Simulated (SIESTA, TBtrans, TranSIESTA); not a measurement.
# 3 Ge atoms in a Mo chain as built, then relaxed: current against bias, fitted and tested on a withheld row

System: 3 Ge atoms in a Mo chain as built, then relaxed, 12 Mo and 3 Ge in the cell. Cell as run: a = 9.000, b = 9.000, c = 34.023 Å, angles 90.0, 90.0, 90.0°, 15 atoms.

Method: PBE, numerical atomic orbitals (SZP), PseudoDojo norm-conserving files converted to PSML; open system by non-equilibrium Green functions (SIESTA 5.4.2, TranSIESTA 5.4.2 and TBtrans 5.4.2). No spin polarisation was allowed, although thin structures of Mo can carry moments.

Current through one cell, both spins, from the zero-bias transmission.

Computed values, one withheld:

```csv
bias (V),current (μA)
0,0.0
0.25,37.4
0.5,70.1
0.75,97.0
1,119.7
1.25,?
1.5,161.9
```

Q: Fit the rows given and predict the current at bias = 1.25 V.

**Law.** With a transmission fixed at zero bias and a window split evenly, the current is odd in the bias: the first term is the conductance and the next ones follow the change of the transmission across the window. In symbols, I = c1 V + c3 V³ + c5 V⁵, with current in μA.

**Fit.** Least squares on 5 rows gives c1 = 149.387, c3 = -39.329 and c5 = 9.2948.

```csv
bias (V),computed,fit,computed − fit
0.25,37.4,36.74,0.66
0.5,70.1,70.07,0.03
0.75,97.0,97.65,-0.65
1,119.7,119.35,0.35
1.5,161.9,161.93,-0.03
```

In this fit the linear term is a conductance of 1.93 G₀ (G₀ = 77.48 μS).

**Prediction.** At bias = 1.25 V the law predicts 138.28 μA. The computed value is 140.8 μA, 2.52 above the prediction (1.8 % of it). The row lies between fitted rows, so this is an interpolation. The miss is 5.7 times the rms residual of the fit, 0.44.

So the prediction fails: the law follows the fitted rows but not this one.

Measured cost of this study's runs, whether or not they are used above (TBtrans, transmission, PBE, GeMo4, 15 atoms, k-mesh 1×1×2, basis SZP, transverse mesh 1×1): 6 runs, 1.4 s each, on 4 MPI ranks of Arm Neoverse V1, shared host.

Each time is that of one step. Some steps read the files of earlier runs, which need not all be listed here.

[Logs are printed without paths, hosts, clocks, repeated set-up lines and the standing remarks that a program may print on its own settings, such as how far it seeks lower states.]

[Hosts, paths, dates, database ids (printed as entryN), source tags and the programs' standing remarks are cut or masked in the printed files.]
